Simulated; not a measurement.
# Simulated STM of Zr2CO2 MXene, 2 layers, AB, part 2 of 3

Aim: Tersoff-Hamann images and vacuum spectra of Zr2CO2 MXene, 2 layers, AB.

Plane-wave DFT, r2SCAN-D4, built-in PAW (the session's first sound run).

So far. Step 2 (Relaxation): The lattice constant a goes from 3.289 to 3.297 Å.

## 3. Images and spectra

This step: plane-wave DFT, r2SCAN-D4, built-in PAW; Tersoff-Hamann images.

In the Tersoff-Hamann model the current follows the density of the states between the Fermi level and the bias, at the tip's place. That density is a faint tail, so the mesh is dense, empty bands are added and converged tightly, and narrow windows give the spectrum.

The cell differs from the one that the last finished run ended in (c 56.606 → 29.469 Å).

input.yaml reads:

```yaml
crystal:
  lattice:
    - [3.2974306349, 0.0, 0.0]
    - [-1.6487153174, 2.855658697, 0.0]
    - [0.0, 0.0, 29.4694111163]
  atoms:
    - { symbol: O, position: [0.3333333333, 0.6666666667, 0.2884346744] }
    - { symbol: Zr, position: [0.6666666667, 0.3333333333, 0.3192020408] }
    - { symbol: C, position: [0.0, 0.0, 0.366642894] }
    - { symbol: Zr, position: [0.3333333333, 0.6666666667, 0.4140762699] }
    - { symbol: O, position: [0.6666666667, 0.3333333333, 0.4448049851] }
    - { symbol: O, position: [0.6666666667, 0.3333333333, 0.5551950149] }
    - { symbol: Zr, position: [0.0, 0.0, 0.5859237301] }
    - { symbol: C, position: [0.3333333333, 0.6666666667, 0.633357106] }
    - { symbol: Zr, position: [0.6666666667, 0.3333333333, 0.6807979592] }
    - { symbol: O, position: [0.0, 0.0, 0.7115653256] }
kpoints:
  mp_grid: { grid: [24, 24, 1] }
hamiltonian:
  xc: r2scan
  dispersion: d4
scf:
  occupations: { method: fermi_dirac, width: 0.05 }
  convergence: { dr2_threshold: 1.0e-09 }
  n_extra_bands: 18
efield:
  axis: 3
  dipole_correction: true
  ramp_position: 0.97
  ramp_width: 0.06
output:
  band_densities:
    - { e_range: [-0.8, 0] }
    - { e_range: [-2.0, 0] }
    - { e_range: [-3.0, 0] }
    - { e_range: [0, 0.8] }
    - { e_range: [0, 2.0] }
    - { e_range: [0, 3.0] }
    - { e_range: [-3.0, -2.8] }
    - { e_range: [-2.8, -2.6] }
    - { e_range: [-2.6, -2.4] }
    - { e_range: [-2.4, -2.2] }
    - { e_range: [-2.2, -2.0] }
    - { e_range: [-2.0, -1.8] }
    - { e_range: [-1.8, -1.6] }
    - { e_range: [-1.6, -1.4] }
    - { e_range: [-1.4, -1.2] }
    - { e_range: [-1.2, -1.0] }
    - { e_range: [-1.0, -0.8] }
    - { e_range: [-0.8, -0.6] }
    - { e_range: [-0.6, -0.4] }
    - { e_range: [-0.4, -0.2] }
    - { e_range: [-0.2, 0.0] }
    - { e_range: [0.0, 0.2] }
    - { e_range: [0.2, 0.4] }
    - { e_range: [0.4, 0.6] }
    - { e_range: [0.6, 0.8] }
    - { e_range: [0.8, 1.0] }
    - { e_range: [1.0, 1.2] }
    - { e_range: [1.2, 1.4] }
    - { e_range: [1.4, 1.6] }
    - { e_range: [1.6, 1.8] }
    - { e_range: [1.8, 2.0] }
    - { e_range: [2.0, 2.2] }
    - { e_range: [2.2, 2.4] }
    - { e_range: [2.4, 2.6] }
    - { e_range: [2.6, 2.8] }
    - { e_range: [2.8, 3.0] }
  band_residual_tolerance: 0.0001
  dos: { projected: true, e_range: [-5, 4] }
  write_potential: true
  write_density: true
  volumetric_format: npy
```

Launch:

```
$ dft run input.yaml --threads 4 --pin off --max-ram 6144MiB --backend cpu --events-out ev --progress --plain --runs-dir out
```

Numbers of over 12 decimals in the logs are rounded to 6 here.

What it wrote:

```text
[...]
Crystal: 10 atoms, lattice volume = 277.494 Å³
Basis set: ecut = 500 eV, 6935 PW (Γ), exchange–correlation on 100×100×864 points (64 copies of the dense FFT grid, shifted against one another)
Bands: 58, of which v1, the nominal top of the filled ones, is band 40 counted from 1 (39 counted from 0)
Symmetry: 6 space group operations
k-points: 61 of 576 (time reversal used)
[...]
SCF iter   1: F=—  HF=-19572.086188 eV  |F-HF|=—  |Δ(HF+E_count)|=         —  Δρ=9.92e-3  dr2=3.70e-1  dr2_τ=6.41e-1  ethr=1.77e-3  p=0.000 e·Å  D=1.11e-13 V/Å  ΔV_dip=-0.00 eV  dr2_dipole=1.03e-8  V_vac-E_F(+/−)=4.81/4.81 eV  ⟨swp⟩=7.6  Hψ=15195  notcnv=0  defer=315
efield: sawtooth ramp at fractional position 0.9700 (set: `efield.ramp_position`, or a place that a band, a saddle search or an elastic batch's reference lends), width 0.0600; the density the first Hamiltonian is built on has a dipole p = 0.000 e·Å; the dipole correction subtracts the counter field D = 1.11e-13 V/Å, which shifts the + side's vacuum level by -0.00 eV against the − side's; the planar-averaged density in the ramp window peaks in size at 5.9e-6 e/Å³
[...]
SCF iter   2: F=—  HF=-19572.269500 eV  |F-HF|=—  |Δ(HF+E_count)|=   1.83e-1  Δρ=4.50e-3  dr2=2.34e-2  dr2_τ=1.51e-2  ethr=4.62e-4  p=0.000 e·Å  D=2.33e-5 V/Å  ΔV_dip=-0.00 eV  dr2_dipole=1.62e-8  V_vac-E_F(+/−)=4.80/4.80 eV  ⟨swp⟩=2.6  Hψ=5989  notcnv=0  defer=692
[...]
SCF iter  15: F=-19572.277897 eV  HF=-19572.277897 eV  |F-HF|=6.33e-10  |Δ(HF+E_count)|=  5.82e-11  Δρ=1.61e-7  dr2=4.07e-10  dr2_τ=6.28e-12  ethr=1.00e-12  p=-0.000 e·Å  D=-1.58e-6 V/Å  ΔV_dip=0.00 eV  dr2_dipole=1.60e-10  V_vac-E_F(+/−)=4.83/4.83 eV  ⟨swp⟩=5.1  Hψ=9538  notcnv=0
SCF 1 converged in 15 iterations: F = -19572.277897 eV  dr2 = 4.07e-10
[...]
SCF converged after 15 iterations
an eigenvalue changed by more than its tolerance at an iteration that met the thresholds in force, so the SCF went on 2 times, its first undamped step at iteration 13: the last check found none over its tolerance
Free energy (F): -19572.277897 eV
[...]
Internal energy: -19572.277897 eV  (E = F + TS)
E sigma→0 (E₀):  -19572.277897 eV
Entropy (-TS):   -0.000000 eV (-0.000 meV/atom)
Fermi energy:    3.439184 eV
Dipole field:    D = 0.000013 V/Å  (p = 0.000020 e·Å, saw-weighted, corrected)
Work function:   Φ+ = 4.8339 eV   Φ− = 4.8342 eV
Levels:          The Fermi level and band energies are counted from a zero that moves with the ramp; work functions are not
[...]
--- Band table (eV; the first three rows and the last of 61) ---
  k-point 0: bands = [... 36 lower, 2.8492, 2.8492, 2.8559, 2.8559, 4.9978, 4.9978, 5.0003, 5.0003, ... 14 higher]
  k-point 1: bands = [... 36 lower, 2.6940, 2.7032, 2.7769, 2.7836, 5.0366, 5.0388, 5.0901, 5.0924, ... 14 higher]
  k-point 2: bands = [... 36 lower, 2.3107, 2.3247, 2.5974, 2.6037, 4.9903, 5.0008, 5.3243, 5.3258, ... 14 higher]
  k-point 60: bands = [... 36 lower, 0.4926, 0.5000, 0.5000, 0.5765, 5.2726, 5.2726, 6.2051, 6.2051, ... 14 higher]
--- Band densities, each state counted as filled ---
  window                                       electrons  max residual (eV)  cut levels
  e_range: [-0.8, 0]                            0.138889             2.2e-6           0
  e_range: [-2, 0]                              4.291667             2.8e-6           0
  e_range: [-3, 0]                              9.666667             2.8e-6           0
  e_range: [0, 0.8]                             0.354167             2.6e-5           0
  e_range: [0, 2]                               4.263889             2.6e-5           0
  e_range: [0, 3]                               8.604167             4.8e-5           0
  e_range: [-3, -2.8]                           1.125000             7.9e-7           0
  e_range: [-2.8, -2.6]                         0.666667             7.8e-7           0
  e_range: [-2.6, -2.4]                         0.895833             8.3e-7           0
  e_range: [-2.4, -2.2]                         1.166667             7.5e-7           0
  e_range: [-2.2, -2]                           1.520833             7.1e-7           0
  e_range: [-2, -1.8]                           1.315972             6.8e-7           0
  e_range: [-1.8, -1.6]                         1.628472             2.4e-6           0
  e_range: [-1.6, -1.4]                         0.750000             1.9e-6           0
  e_range: [-1.4, -1.2]                         0.208333             2.1e-6           0
  e_range: [-1.2, -1]                           0.187500             1.7e-6           0
  e_range: [-1, -0.8]                           0.062500             2.8e-6           0
  e_range: [-0.8, -0.6]                         0.125000             2.2e-6           0
  e_range: [-0.6, -0.4]                         0.013889             6.3e-7           0
  e_range: [-0.4, -0.2]                         0.000000                  -           0
  e_range: [-0.2, 0]                            0.000000                  -           0
  e_range: [0, 0.2]                             0.000000                  -           0
  e_range: [0.2, 0.4]                           0.000000                  -           0
  e_range: [0.4, 0.6]                           0.000000                  -           0
  e_range: [0.6, 0.8]                           0.354167             2.6e-5           0
  e_range: [0.8, 1]                             0.604167             4.7e-6           0
  e_range: [1, 1.2]                             0.729167             4.4e-6           0
  e_range: [1.2, 1.4]                           1.020833             1.9e-5           0
  e_range: [1.4, 1.6]                           0.868056             1.2e-5           0
  e_range: [1.6, 1.8]                           0.416667             1.4e-5           0
  e_range: [1.8, 2]                             0.270833             4.3e-6           0
  e_range: [2, 2.2]                             0.291667             3.2e-6           0
  e_range: [2.2, 2.4]                           0.291667             2.3e-5           0
  e_range: [2.4, 2.6]                           0.395833             6.5e-6           0
  e_range: [2.6, 2.8]                           1.152778             4.7e-5           0
  e_range: [2.8, 3]                             2.208333             4.8e-5           0
```

Elapsed: 84 s, on 4 threads of Arm Neoverse V2, shared host; peak memory 2 GiB.

This step gave:

* dipole along the normal: 1.98e-5 e·Å
* decay constant at -0.8 V: 1.221 Å⁻¹
* decay constant at -2 V: 1.337 Å⁻¹
* decay constant at -3 V: 1.417 Å⁻¹
* decay constant at +0.8 V: 1.428 Å⁻¹
* decay constant at +2 V: 1.137 Å⁻¹
* decay constant at +3 V: 1.014 Å⁻¹

Tip height over the top atom over a1 and a2. Constant current at the density 4.062e-09 e/Å^3, sample bias +0.8 V.

Ten even steps from '_' (4.84 Å) to '@' (5.11 Å):
```
++++++++++******************************++++++++++
++++++++******####################******++++++++++
++++++****########%%%%%%%%%%########****++++++++++
++++****######%%%%%%%%%%%%%%%%######****++++++++++
++****####%%%%%%@@@@@@@@@@%%%%%%####****++++++++++
++****####%%%%@@@@@@@@@@@@%%%%####****++++++==++++
++**####%%%%@@@@@@@@@@@@@@%%%%####**++++========++
++**####%%@@@@@@@@@@@@@@@@%%####**++++==========++
++**##%%%%@@@@@@@@@@@@@@%%%%##**++++==--------==++
++**##%%%%@@@@@@@@@@@@%%%%##**++++==----------==++
++**##%%%%@@@@@@@@@@%%%%##**++====--::::::::--====
++**##%%%%@@@@@@@@%%%%##**++==----::......::----==
++**##%%%%%%%%%%%%%%##**++==--::::........::::--==
++**####%%%%%%%%####**++==--::::..______..::::--==
++**######%%######**++==--::::..________..::::--==
++**############**++++==--::..__________..::--==++
++****######****++++==--::..____________..::--==++
++************++++==--::....__________....::--==++
++**********++++==----::....________....::----==++
++++++++++++++====----::..............::----====++
++++++++++++++====----::::::::::::::::----====++++
++++++++++++======--------::::::--------======++++
++++++++++++++==========--------==========++++++++
++++++++++++++++++++++==========++++++++++++++++++
++++++++++++++++++++++++++++++++++++++++++++++++++
```
Columns: a1 from 0 to 0.96; rows upwards: a2 from 0 to 0.96.

Tip height over the top atom over a1 and a2. Constant current at the density 1.383e-07 e/Å^3, sample bias +2 V.

Values in Å, 12 rows by 16 columns, each cell a mean:
```
4.989 4.990 4.993 4.996 4.999 5.002 5.004 5.006 5.005 5.004 5.001 4.998 4.995 4.992 4.990 4.989
4.992 4.994 4.997 5.000 5.003 5.006 5.007 5.008 5.007 5.004 5.001 4.998 4.995 4.992 4.991 4.991
4.995 4.998 5.001 5.004 5.007 5.009 5.010 5.009 5.007 5.004 5.001 4.998 4.995 4.993 4.993 4.993
4.999 5.002 5.005 5.008 5.010 5.011 5.010 5.009 5.007 5.004 5.001 4.998 4.997 4.996 4.996 4.997
5.003 5.005 5.007 5.009 5.010 5.010 5.010 5.008 5.006 5.003 5.001 4.999 4.998 4.998 4.999 5.000
5.004 5.006 5.007 5.008 5.009 5.008 5.007 5.006 5.004 5.002 5.001 5.000 5.000 5.000 5.001 5.002
5.003 5.004 5.005 5.005 5.005 5.005 5.004 5.003 5.002 5.002 5.001 5.001 5.001 5.001 5.002 5.002
5.001 5.001 5.001 5.001 5.001 5.001 5.001 5.001 5.001 5.001 5.001 5.001 5.001 5.001 5.001 5.001
4.997 4.997 4.997 4.997 4.997 4.998 4.999 4.999 5.000 5.001 5.001 5.001 5.000 4.999 4.999 4.998
4.993 4.992 4.993 4.993 4.994 4.996 4.998 4.999 5.001 5.001 5.001 5.000 4.999 4.997 4.996 4.994
4.990 4.990 4.991 4.992 4.994 4.997 4.999 5.001 5.002 5.002 5.001 4.999 4.997 4.995 4.993 4.991
4.988 4.989 4.991 4.993 4.995 4.999 5.001 5.003 5.003 5.003 5.001 4.999 4.996 4.993 4.990 4.989
```
Columns: a1 from 0 to 0.96; rows upwards: a2 from 0 to 0.96.

Tip height over the top atom over a1 and a2. Constant current at the density 9.621e-07 e/Å^3, sample bias +3 V.

Values in Å, 12 rows by 16 columns, each cell a mean:
```
4.967 4.970 4.976 4.983 4.990 4.997 5.001 5.004 5.003 5.000 4.995 4.988 4.980 4.974 4.969 4.967
4.975 4.977 4.982 4.986 4.990 4.993 4.996 4.996 4.995 4.991 4.988 4.983 4.979 4.976 4.974 4.973
4.985 4.987 4.988 4.989 4.991 4.991 4.992 4.991 4.991 4.990 4.989 4.987 4.986 4.985 4.985 4.985
4.997 4.995 4.993 4.992 4.990 4.990 4.990 4.991 4.993 4.994 4.996 4.997 4.999 4.999 4.999 4.998
5.005 5.001 4.996 4.993 4.990 4.990 4.992 4.995 5.000 5.005 5.009 5.012 5.014 5.014 5.013 5.010
5.009 5.003 4.996 4.992 4.991 4.992 4.996 5.003 5.009 5.016 5.022 5.026 5.027 5.026 5.022 5.016
5.007 5.000 4.993 4.990 4.991 4.995 5.002 5.011 5.019 5.028 5.033 5.036 5.035 5.031 5.024 5.017
5.000 4.993 4.987 4.987 4.990 4.998 5.007 5.018 5.027 5.035 5.039 5.040 5.036 5.030 5.021 5.011
4.990 4.984 4.981 4.984 4.990 5.000 5.011 5.023 5.030 5.037 5.039 5.037 5.031 5.022 5.011 5.000
4.978 4.975 4.976 4.981 4.990 5.002 5.012 5.023 5.029 5.033 5.032 5.027 5.019 5.009 4.997 4.988
4.969 4.969 4.973 4.980 4.990 5.001 5.011 5.019 5.023 5.024 5.020 5.014 5.005 4.994 4.983 4.975
4.965 4.967 4.973 4.981 4.990 4.999 5.007 5.012 5.014 5.012 5.007 4.999 4.990 4.981 4.972 4.967
```
Columns: a1 from 0 to 0.96; rows upwards: a2 from 0 to 0.96.

Tip height over the top atom over a1 and a2. Constant current at the density 1.296e-05 e/Å^3, sample bias -3 V.

Ten even steps from '0' (2.90 Å) to '9' (3.12 Å):
```
9998876543211123456788999
9988765432111123456788999
9887654321111123456788999
8876543211001123456788888
7765432110001123456778888
6654321100001123456677777
5543211000001123455666666
4432110000001123445555555
3321100000001123344455444
2211000000001122333444333
2111000000011122233333322
1111111111111112222222221
1111111111111111111111111
2222222222221111111111111
2333333333222111111111122
3444444443322111000111223
4555555544332111001112334
5666666554332111011123345
6777776654432111111234456
7888877655432111112345567
8888887655432111123455678
9999887654332111233456788
9999887654322112234567889
9999887654321112345678899
9999876543221122345678999
```
Columns: a1 from 0 to 0.96; rows upwards: a2 from 0 to 0.96.

Density over a1 and a2. Constant height 5 Å over the top atom, sample bias +2 V.

Ten even steps from '0' (1.35 × 1e-7 e/Å³) to '9' (1.42 × 1e-7 e/Å³):
```
0001223456677766543221000
0012234567777776543221000
0122345677888776543221000
1223456788888876543221111
2234567889998876543221111
3345678899998876543322222
4456788999998876544322223
4567889999998876544333334
5677899999998776544433444
6678899999988766554444455
6778899999887766554444556
6778888888877665555555556
6777888887776665555555566
6677777777666655555555566
6666666666665555555555556
5555555555555555555555555
4444444444555555555555554
4333333444445555555554444
3222223334445555555544433
2222222233445555555443322
1111112233445555554433221
0000112234455555554432211
0000112234555665554322110
0000112344566666544321100
0000123445666666544321000
```
Columns: a1 from 0 to 0.96; rows upwards: a2 from 0 to 0.96.

The local density of states 4 A over the top atom by energy, zero at the Fermi level of the run, which the smearing sets inside the gap; values in e/(Å³ eV):

| energy (eV) | mean over the cell | over O (atom 10) | over Zr (atom 9) | over C (atom 8) |
| --- | --- | --- | --- | --- |
| -2.90 | 4.1e-7 | 5.9e-7 | 3.7e-7 | 3.0e-7 |
| -2.70 | 1.6e-7 | 2.2e-7 | 1.4e-7 | 1.2e-7 |
| -2.30 | 1.7e-7 | 2.1e-7 | 1.6e-7 | 1.3e-7 |
| -2.10 | 2.7e-7 | 3.4e-7 | 1.7e-7 | 3.1e-7 |
| -1.70 | 1.2e-6 | 1.3e-6 | 1.1e-6 | 1.1e-6 |
| -1.50 | 8.1e-7 | 9.2e-7 | 7.6e-7 | 7.5e-7 |
| -1.10 | 3.8e-8 | 3.7e-8 | 4.0e-8 | 3.7e-8 |
| -0.90 | 5.9e-9 | 5.3e-9 | 6.3e-9 | 6.1e-9 |
| -0.50 | 5.7e-12 | -1.2e-19 | 4.9e-14 | 8.6e-14 |
| -0.30 | 0 | 0 | 0 | 0 |
| -0.10 | 0 | 0 | 0 | 0 |
| 0.30 | 0 | 0 | 0 | 0 |
| 0.50 | 0 | 0 | 0 | 0 |
| 0.90 | 9.8e-7 | 1.0e-6 | 8.7e-7 | 1.1e-6 |
| 1.10 | 1.4e-6 | 1.4e-6 | 1.4e-6 | 1.4e-6 |
| 1.50 | 8.1e-7 | 6.8e-7 | 1.1e-6 | 6.9e-7 |
| 1.70 | 2.4e-7 | 1.8e-7 | 3.8e-7 | 1.6e-7 |
| 2.10 | 3.0e-6 | 3.1e-6 | 3.0e-6 | 3.0e-6 |
| 2.30 | 4.6e-6 | 4.7e-6 | 4.5e-6 | 4.5e-6 |
| 2.70 | 5.3e-6 | 4.8e-6 | 6.4e-6 | 4.6e-6 |
| 2.90 | 9.7e-6 | 5.5e-6 | 1.6e-5 | 8.0e-6 |

States from -3 to 0 eV. Table of planar mean of the window's density by height over the top atom:

| height over the top atom (Å) | planar mean of the window's density (e/Å³) |
| --- | --- |
| 1.50 | 0.00117 |
| 1.75 | 5.4e-4 |
| 2.00 | 2.5e-4 |
| 2.25 | 1.2e-4 |
| 2.50 | 5.6e-5 |
| 2.75 | 2.7e-5 |
| 3.00 | 1.3e-5 |
| 3.25 | 6.3e-6 |
| 3.50 | 3.1e-6 |
| 3.75 | 1.5e-6 |
| 4.00 | 7.4e-7 |
| 4.25 | 3.6e-7 |
| 4.50 | 1.8e-7 |
| 4.75 | 9.0e-8 |
| 5.00 | 4.5e-8 |
| 5.25 | 2.2e-8 |
| 5.50 | 1.1e-8 |
| 5.75 | 5.7e-9 |
| 6.00 | 2.9e-9 |
| 6.25 | 1.4e-9 |
| 6.50 | 7.3e-10 |
| 6.75 | 3.7e-10 |
| 7.00 | 1.9e-10 |

Projected DOS per atom over height of the atomic layer and energy from the Fermi level. Layers: O Zr C Zr O O Zr C Zr O from below.

Ten even steps from '0' (0.00 states/eV) to '9' (2.39 states/eV), each cell a mean:
```
0928008290
0707007070
0919009190
0202002020
0101001010
0202002020
0303003030
0202002020
0000000000
0000000000
0000000000
0000000000
0010000100
1141111411
1282112821
0151001510
0131001310
1141111411
0010000100
0000000000
8101881018
9212992129
```
Columns: height of the atomic layer (Å) from 8.5 to 21.0 (not evenly spaced); rows upwards: energy from the Fermi level (eV) from -4.97 to 3.92.

Band density in the ca plane at fractional y = 0.667, with atoms of O and Zr and C within 0.2 Å of it.

Ten steps, logarithmic in the rise over the least value, from '0' (0.00 × 1e-2 Å⁻³) to '9' (1.85 × 1e-2 Å⁻³), each cell a mean:
```
56765310221000001211233333321122100000000000
56765310221000001211222222222122100000000000
56665310121000001211234555431111100000000000
34554332110000000110246787531011000000000000
12333344200000000000136898520000000000000000
00111233100000000000013896310000000000000000
11222233200000000000025897410000000000000000
23444343200000000000146897531000000000000000
45655321110000001110245666531011000000000000
```
Columns run along c (16.0 Å, from fractional 0.34 to 0.88 of the cell), rows up along a (3.3 Å). Atoms in or near the plane, at fractional coordinates: Zr at (0.41, 0.33), C at (0.63, 0.33).

Band density in the ca plane at fractional y = 0.667, with atoms of O and Zr and C within 0.2 Å of it.

Ten steps, logarithmic in the rise over the least value, from '0' (0.00 Å⁻³) to '9' (0.23 Å⁻³), each cell a mean:
```
00000000000000000001233457787753233210001333
00000000000000000001234457887753233210012333
00000000000000000001233356777653233210001233
00000000000000000013554245666654532100001222
00000000000000000125787323445556642100000112
00000000000000000136998411233565531100000012
00000000000000000125898412344556642100000012
00000000000000000024675234555655642100000122
00000000000000000012332346677653332210001222
```
Columns run along c (16.0 Å, from fractional 0.03 to 0.58 of the cell), rows up along a (3.3 Å). Atoms in or near the plane, at fractional coordinates: O at (0.29, 0.33), Zr at (0.41, 0.33).

Band density in the ca plane at fractional y = 0.667, with atoms of O and Zr and C within 0.2 Å of it.

Values in units of 1e-1 Å⁻³, 5 rows by 16 columns, each cell a mean:
```
1.7 1.4 0.3 0.2 0.0 0.1 0.2 0.3 0.7 0.6 0.3 0.2 0.0 0.0 0.0 0.0
1.3 1.2 0.3 0.1 0.0 0.0 0.2 0.4 1.4 1.1 0.2 0.1 0.0 0.0 0.0 0.0
0.5 0.7 0.9 0.2 0.0 0.0 0.1 1.0 5.1 3.7 0.5 0.0 0.0 0.0 0.0 0.0
0.3 0.6 1.0 0.2 0.0 0.0 0.1 1.1 6.7 4.7 0.5 0.0 0.0 0.0 0.0 0.0
0.9 1.0 0.5 0.1 0.0 0.0 0.1 0.6 2.4 1.8 0.3 0.1 0.0 0.0 0.0 0.0
```
Columns run along c (16.0 Å, from fractional 0.34 to 0.88 of the cell), rows up along a (3.3 Å). Atoms in or near the plane, at fractional coordinates: Zr at (0.41, 0.33), C at (0.63, 0.33).

Over the biases and setpoints the corrugation runs from 0.013 to 0.31 Å.

(Part 2 of 3 ends here.)

[Logs are printed without paths, hosts, clocks, repeated set-up lines and the standing remarks that a program may print on its own settings, such as how far it seeks lower states.]

[Hosts, paths, dates, database ids (printed as entryN), source tags and the programs' standing remarks are cut or masked in the printed files.]
